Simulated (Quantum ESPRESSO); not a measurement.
# SiC (4H polytype, cell built by hand): band edges, effective masses and transport, part 2 of 7

Wanted: the gap, valleys, effective masses and constant-relaxation-time transport of SiC (4H polytype, cell built by hand).

Quantum ESPRESSO 7.5; DFT PBEsol, scalar-relativistic, plane waves, GBRV ultrasoft pseudopotentials.

So far, gap on the ground-state mesh (eV): step 2 (a first look on a coarse mesh) 2.11.

## 3. Relaxing the structure

Gaps and masses hang on the geometry, which is therefore relaxed at this level first.

File relax.in:

```
&CONTROL
  calculation   = 'vc-relax'
  prefix        = 'x'
  outdir        = './tmp'
  pseudo_dir    = './pseudo'
  tprnfor       = .true.
  tstress       = .true.
  forc_conv_thr = 2.0d-05
  etot_conv_thr = 1.0d-07
  nstep         = 40
/
&SYSTEM
  ibrav       = 0
  nat         = 8
  ntyp        = 2
  ecutwfc     = 45.0
  ecutrho     = 270.0
  occupations = 'fixed'
  nbnd        = 18
/
&ELECTRONS
  conv_thr         = 1.0d-11
  mixing_beta      = 0.7
  electron_maxstep = 100
/
&IONS
/
&CELL
  press_conv_thr = 0.1
/
ATOMIC_SPECIES
 Si     28.0850  Si.upf
 C      12.0110  C.upf
CELL_PARAMETERS angstrom
     3.081000000    0.000000000    0.000000000
    -1.540500000    2.668224000    0.000000000
     0.000000000    0.000000000   10.062504000
ATOMIC_POSITIONS crystal
 Si     0.666667000   0.333333000   0.000000000
 Si     0.000000000   0.000000000   0.250000000
 Si     0.333333000   0.666667000   0.500000000
 Si     0.000000000   0.000000000   0.750000000
 C      0.666667000   0.333333000   0.187500000
 C      0.000000000   0.000000000   0.437500000
 C      0.333333000   0.666667000   0.687500000
 C      0.000000000   0.000000000   0.937500000
K_POINTS automatic
 9 9 4 0 0 0
```

The run is started by

```bash
$ OMP_NUM_THREADS=1 mpirun -n 4 pw.x -nk 4 -in relax.in > relax.out
```

Output:

```text
[banner, memory and clock lines left out]
Program PWSCF v.7.5

     Message from routine setup:
     using ibrav=0 with symmetry is DISCOURAGED, use correct ibrav instead

     G-vector sticks info

     bravais-lattice index     =            0
     lattice parameter (alat)  =       5.8222  a.u.
     unit-cell volume          =     558.2345 (a.u.)^3
     number of atoms/cell      =            8
     number of atomic types    =            2
     number of electrons       =        32.00
     number of Kohn-Sham states=           18
     kinetic-energy cutoff     =      45.0000  Ry
     charge density cutoff     =     270.0000  Ry
     scf convergence threshold =      1.0E-11
     mixing beta               =       0.7000
     number of iterations used =            8  plain     mixing
     energy convergence thresh.=      1.0E-07
     force convergence thresh. =      2.0E-05
     press convergence thresh. =      1.0E-01
     Exchange-correlation= SLA  PW   PSX  PSC
                           (   1   4  10   8   0   0   0)
     nstep                     =           40

     celldm(1)=   5.822246  celldm(2)=   0.000000  celldm(3)=   0.000000
     celldm(4)=   0.000000  celldm(5)=   0.000000  celldm(6)=   0.000000

     crystal axes: (cart. coord. in units of alat)
               a(1) = (   1.000000   0.000000   0.000000 )
               a(2) = (  -0.500000   0.866025   0.000000 )
               a(3) = (   0.000000   0.000000   3.265986 )

     reciprocal axes: (cart. coord. in units 2 pi/alat)
               b(1) = (  1.000000  0.577350 -0.000000 )
               b(2) = (  0.000000  1.154701  0.000000 )
               b(3) = (  0.000000 -0.000000  0.306186 )

     PseudoPot. # 1 for Si read from file:
     ./pseudo/Si.upf
     Pseudo is Ultrasoft + core correction, Zval =  4.0
     Using radial grid of  899 points,  6 beta functions with:
                l(1) =   0
                l(2) =   0
                l(3) =   1
                l(4) =   1
                l(5) =   2
                l(6) =   2
     Q(r) pseudized with  8 coefficients,  rinner =    0.900   0.900   0.900
                                                       0.900   0.900

     PseudoPot. # 2 for C  read from file:
     ./pseudo/C.upf
     Pseudo is Ultrasoft + core correction, Zval =  4.0
     Using radial grid of  721 points,  4 beta functions with:
                l(1) =   0
                l(2) =   0
                l(3) =   1
                l(4) =   1
     Q(r) pseudized with  8 coefficients,  rinner =    1.100   1.100   1.100

     atomic species   valence    mass     pseudopotential
     Si                4.00    28.08500     Si( 1.00)
     C                 4.00    12.01100     C ( 1.00)

     12 Sym. Ops. (no inversion) found ( 6 have fractional translation)

   Cartesian axes

     site n.     atom                  positions (alat units)
         1        Si     tau(   1) = (   0.5000005   0.2886748   0.0000000  )
         2        Si     tau(   2) = (   0.0000000   0.0000000   0.8164966  )
         3        Si     tau(   3) = (  -0.0000005   0.5773505   1.6329932  )
         4        Si     tau(   4) = (   0.0000000   0.0000000   2.4494898  )
         5        C      tau(   5) = (   0.5000005   0.2886748   0.6123724  )
         6        C      tau(   6) = (   0.0000000   0.0000000   1.4288690  )
         7        C      tau(   7) = (  -0.0000005   0.5773505   2.2453656  )
         8        C      tau(   8) = (   0.0000000   0.0000000   3.0618622  )

     number of k points=    36
                       cart. coord. in units 2pi/alat
        k(    1) = (   0.0000000   0.0000000   0.0000000), wk =   0.0061728
        k(    2) = (   0.0000000   0.0000000   0.0765466), wk =   0.0123457
        k(    3) = (   0.0000000   0.0000000  -0.1530931), wk =   0.0061728
        k(    4) = (   0.0000000   0.1283001   0.0000000), wk =   0.0370370
        k(    5) = (   0.0000000   0.1283001   0.0765466), wk =   0.0740741
        k(    6) = (   0.0000000   0.1283001  -0.1530931), wk =   0.0370370
        k(    7) = (   0.0000000   0.2566001   0.0000000), wk =   0.0370370
        k(    8) = (   0.0000000   0.2566001   0.0765466), wk =   0.0740741
        k(    9) = (   0.0000000   0.2566001  -0.1530931), wk =   0.0370370
        k(   10) = (   0.0000000   0.3849002   0.0000000), wk =   0.0370370
        k(   11) = (   0.0000000   0.3849002   0.0765466), wk =   0.0740741
        k(   12) = (   0.0000000   0.3849002  -0.1530931), wk =   0.0370370
        k(   13) = (   0.0000000   0.5132003   0.0000000), wk =   0.0370370
        k(   14) = (   0.0000000   0.5132003   0.0765466), wk =   0.0740741
        k(   15) = (   0.0000000   0.5132003  -0.1530931), wk =   0.0370370
        k(   16) = (   0.1111111   0.1924501   0.0000000), wk =   0.0370370
[...]
Dense  grid:    41871 G-vectors     FFT dimensions: (  32,  32, 100)

     Smooth grid:    22797 G-vectors     FFT dimensions: (  25,  25,  90)

     Initial potential from superposition of free atoms

     starting charge      31.9972, renormalised to      32.0000
     Starting wfcs are   32 randomized atomic wfcs

     per-process dynamical memory:    43.8 Mb

     Self-consistent Calculation

     iteration #  1     ecut=    45.00 Ry     beta= 0.70
     Davidson diagonalization with overlap
     ethr =  1.00E-02,  avg # of iterations =  2.6

     total energy              =     -83.69891490 Ry
     estimated scf accuracy    <       1.67932850 Ry

     iteration #  2     ecut=    45.00 Ry     beta= 0.70
     Davidson diagonalization with overlap
     ethr =  5.25E-03,  avg # of iterations =  2.0

     total energy              =     -84.22959041 Ry
     estimated scf accuracy    <       0.51193135 Ry

     iteration #  3     ecut=    45.00 Ry     beta= 0.70
     Davidson diagonalization with overlap
     ethr =  1.60E-03,  avg # of iterations =  2.0

     total energy              =     -84.29085352 Ry
     estimated scf accuracy    <       0.01153028 Ry

     iteration #  4     ecut=    45.00 Ry     beta= 0.70
     Davidson diagonalization with overlap
     ethr =  3.60E-05,  avg # of iterations =  5.8

     total energy              =     -84.29638745 Ry
     estimated scf accuracy    <       0.00663219 Ry

     iteration #  5     ecut=    45.00 Ry     beta= 0.70
     Davidson diagonalization with overlap
     ethr =  2.07E-05,  avg # of iterations =  1.2

     total energy              =     -84.29557681 Ry
     estimated scf accuracy    <       0.00192660 Ry

     iteration #  6     ecut=    45.00 Ry     beta= 0.70
     Davidson diagonalization with overlap
     ethr =  6.02E-06,  avg # of iterations =  2.4

[...]
k(   31) = (   0.2224563   0.5137408  -0.0000000), wk =   0.0740741
        k(   32) = (   0.2224563   0.5137408   0.0764520), wk =   0.1481481
        k(   33) = (   0.2224563   0.5137408  -0.1529040), wk =   0.0740741
        k(   34) = (   0.3336844   0.5779584  -0.0000000), wk =   0.0123457
        k(   35) = (   0.3336844   0.5779584   0.0764520), wk =   0.0246914
        k(   36) = (   0.3336844   0.5779584  -0.1529040), wk =   0.0123457

     Dense  grid:    41835 G-vectors     FFT dimensions: (  32,  32, 100)

     Smooth grid:    22773 G-vectors     FFT dimensions: (  25,  25,  90)

     Initial potential from superposition of free atoms

     starting charge      31.9972, renormalised to      32.0000
     Starting wfcs are   32 randomized atomic wfcs

     per-process dynamical memory:    65.8 Mb

     Self-consistent Calculation

[...]
c_bands:  1 eigenvalues not converged
     c_bands:  1 eigenvalues not converged
     c_bands:  1 eigenvalues not converged
     c_bands:  1 eigenvalues not converged
[...]
total energy              =     -84.29638026 Ry
[...]
iteration #  9     ecut=    45.00 Ry     beta= 0.70
     Davidson diagonalization with overlap
     ethr =  1.18E-10,  avg # of iterations =  6.7

     total energy              =     -84.29638038 Ry
     estimated scf accuracy    <       0.00000010 Ry

     iteration # 10     ecut=    45.00 Ry     beta= 0.70
     Davidson diagonalization with overlap
     ethr =  1.18E-10,  avg # of iterations =  2.0

     total energy              =     -84.29638038 Ry
     estimated scf accuracy    <       0.00000001 Ry

     iteration # 11     ecut=    45.00 Ry     beta= 0.70
     Davidson diagonalization with overlap
     ethr =  3.84E-11,  avg # of iterations =  2.2

     total energy              =     -84.29638038 Ry
     estimated scf accuracy    <          8.9E-10 Ry

     iteration # 12     ecut=    45.00 Ry     beta= 0.70
     Davidson diagonalization with overlap
     ethr =  2.79E-12,  avg # of iterations =  2.2

     total energy              =     -84.29638038 Ry
     estimated scf accuracy    <          6.7E-11 Ry

     iteration # 13     ecut=    45.00 Ry     beta= 0.70
     Davidson diagonalization with overlap
     ethr =  2.10E-13,  avg # of iterations =  2.9

     total energy              =     -84.29638038 Ry
     estimated scf accuracy    <          1.2E-11 Ry

     iteration # 14     ecut=    45.00 Ry     beta= 0.70
     Davidson diagonalization with overlap
     ethr =  1.00E-13,  avg # of iterations =  1.2

     total energy              =     -84.29638038 Ry
     estimated scf accuracy    <          1.1E-12 Ry

     iteration # 15     ecut=    45.00 Ry     beta= 0.70
     Davidson diagonalization with overlap
     ethr =  1.00E-13,  avg # of iterations =  1.0

     total energy              =     -84.29638038 Ry
     estimated scf accuracy    <          1.2E-13 Ry

     iteration # 16     ecut=    45.00 Ry     beta= 0.70
     Davidson diagonalization with overlap
     ethr =  1.00E-13,  avg # of iterations =  1.0

     End of self-consistent calculation

          k = 0.0000 0.0000 0.0000 (  2837 PWs)   bands (ev):

[...]
k =-0.0000-0.0000 0.0765 (  2843 PWs)   bands (ev):

[...]
k =-0.0000 0.1284-0.0000 (  2839 PWs)   bands (ev):

[...]
k =-0.0000 0.1284 0.0765 (  2841 PWs)   bands (ev):

[...]
k =-0.0000 0.1284-0.1529 (  2830 PWs)   bands (ev):

[...]
k =-0.0000 0.2569-0.0000 (  2849 PWs)   bands (ev):

[...]
k =-0.0000 0.2569 0.0765 (  2837 PWs)   bands (ev):

[...]
k =-0.0000 0.2569-0.1529 (  2832 PWs)   bands (ev):

[...]
k =-0.0000 0.3853-0.0000 (  2859 PWs)   bands (ev):

[...]
k =-0.0000 0.3853 0.0765 (  2846 PWs)   bands (ev):

[...]
k =-0.0000 0.3853-0.1529 (  2842 PWs)   bands (ev):

[...]
k =-0.0000 0.5137-0.0000 (  2852 PWs)   bands (ev):

[...]
k =-0.0000 0.5137 0.0765 (  2845 PWs)   bands (ev):

[...]
k =-0.0000 0.5137-0.1529 (  2840 PWs)   bands (ev):

[...]
k = 0.1112 0.1927 0.0765 (  2837 PWs)   bands (ev):

[...]
k = 0.1112 0.3211 0.0765 (  2846 PWs)   bands (ev):

[...]
k = 0.1112 0.4495 0.0765 (  2847 PWs)   bands (ev):

[...]
k = 0.1112 0.5780-0.0000 (  2846 PWs)   bands (ev):

[...]
k = 0.1112 0.5780 0.0765 (  2851 PWs)   bands (ev):

[...]
k = 0.1112 0.5780-0.1529 (  2866 PWs)   bands (ev):

[...]
k = 0.2225 0.3853-0.0000 (  2840 PWs)   bands (ev):

[...]
k = 0.2225 0.3853 0.0765 (  2844 PWs)   bands (ev):

[...]
13.4532  13.9734

          k = 0.2225 0.3853-0.1529 (  2846 PWs)   bands (ev):

[...]
13.6887  13.6887

          k = 0.2225 0.5137-0.0000 (  2836 PWs)   bands (ev):

[...]
12.9037  13.6682

          k = 0.2225 0.5137 0.0765 (  2841 PWs)   bands (ev):

[...]
12.9388  13.2072

          k = 0.2225 0.5137-0.1529 (  2844 PWs)   bands (ev):

    -2.1737  -2.1737  -1.0634  -1.0634   1.8589   1.8589   2.5894   2.5894
     4.2832   4.2832   5.2411   5.2411   6.1574   6.1574   7.4917   7.4917
    12.9433  12.9433

          k = 0.3337 0.5780-0.0000 (  2856 PWs)   bands (ev):

    -1.5129  -1.2979  -1.2979  -1.2061   1.7742   2.1780   2.1780   3.2283
     3.2283   3.3102   5.0691   5.0691   5.4532   6.5823   6.5823   7.8073
    13.3475  13.3475

          k = 0.3337 0.5780 0.0765 (  2841 PWs)   bands (ev):

    -1.4745  -1.2974  -1.2974  -1.2592   1.9465   2.1229   2.1229   2.9790
     3.4201   3.4201   4.7595   4.7596   5.8786   6.8164   6.8164   7.4799
    12.9187  12.9187

          k = 0.3337 0.5780-0.1529 (  2820 PWs)   bands (ev):

    -1.3740  -1.3740  -1.2968  -1.2968   2.0763   2.0763   2.4016   2.4016
     3.6859   3.6859   4.4076   4.4076   6.7120   6.7120   7.0141   7.0141
    12.6052  12.6052

     highest occupied, lowest unoccupied level (ev):     9.4863   11.7194

!    total energy              =     -84.29638038 Ry
     estimated scf accuracy    <          6.6E-14 Ry

     The total energy is the sum of the following terms:
     one-electron contribution =      22.37565646 Ry
     hartree contribution      =       9.23600577 Ry
     xc contribution           =     -32.20421597 Ry
     ewald contribution        =     -83.70382664 Ry

     convergence has been achieved in  16 iterations

     Forces acting on atoms (cartesian axes, Ry/au):

     atom    1 type  1   force =     0.00000000    0.00000000   -0.00000360
     atom    2 type  1   force =     0.00000000    0.00000000   -0.00000070
     atom    3 type  1   force =    -0.00000000   -0.00000000   -0.00000360
     atom    4 type  1   force =     0.00000000   -0.00000000   -0.00000070
     atom    5 type  2   force =    -0.00000000    0.00000000    0.00000255
     atom    6 type  2   force =    -0.00000000   -0.00000000    0.00000176
     atom    7 type  2   force =    -0.00000000   -0.00000000    0.00000255
     atom    8 type  2   force =    -0.00000000   -0.00000000    0.00000176

     Total force =     0.000007     Total SCF correction =     0.000000

     Computing stress (Cartesian axis) and pressure

          total   stress  (Ry/bohr**3)                   (kbar)     P=       -0.00
  -0.00000002  -0.00000000   0.00000000           -0.00       -0.00        0.00
   0.00000000  -0.00000002   0.00000000            0.00       -0.00        0.00
   0.00000000   0.00000000  -0.00000000            0.00        0.00       -0.00

     XML data file, charge density, pseudopotentials, collected wavefunctions
```

It took 53 s on 4 MPI ranks of Arm Neoverse V2, shared host; peak memory 0.11 GiB.

Relaxation path:

```
step  energy less that of the first step (eV)  largest force (eV/Å)  volume (Å³)
   1                                   0.0000                0.1686        82.72
   2                                  -0.0015                0.0474        82.64
   3                                  -0.0016                0.0137        82.65
   4                                  -0.0017                0.0004        82.65
   5                                  -0.0017                0.0001        82.65
   6                                  -0.0016                0.0001        82.65
```

```
conventional cell, symmetrised  before   after  change
                         a (Å)   3.081   3.078  -0.1 %
                         b (Å)   3.081   3.078  -0.1 %
                         c (Å)  10.063  10.075  +0.1 %
              volume (Å³/atom)   10.34   10.33  -0.1 %
```

Numbers from this step:

| Quantity | Value |
| --- | --- |
| free energy | -1146.9107 eV |
| energy per atom | -143.3638 eV |
| volume per atom | 10.33 Å³ |
| pressure | 0 GPa |
| gap on the ground-state mesh | 2.233 eV |

The relaxation ends with a largest force of 9.3e-5 eV/Å.

(Continued in part 3 of 7.)

[Launcher and loader lines and one remark on files are left out of these logs.]

[Logs are printed without paths, hosts, clocks, repeated set-up lines and the standing remarks that a program may print on its own settings, such as how far it seeks lower states.]

[Hosts, paths, dates, database ids (printed as entryN), source tags and the programs' standing remarks are cut or masked in the printed files.]
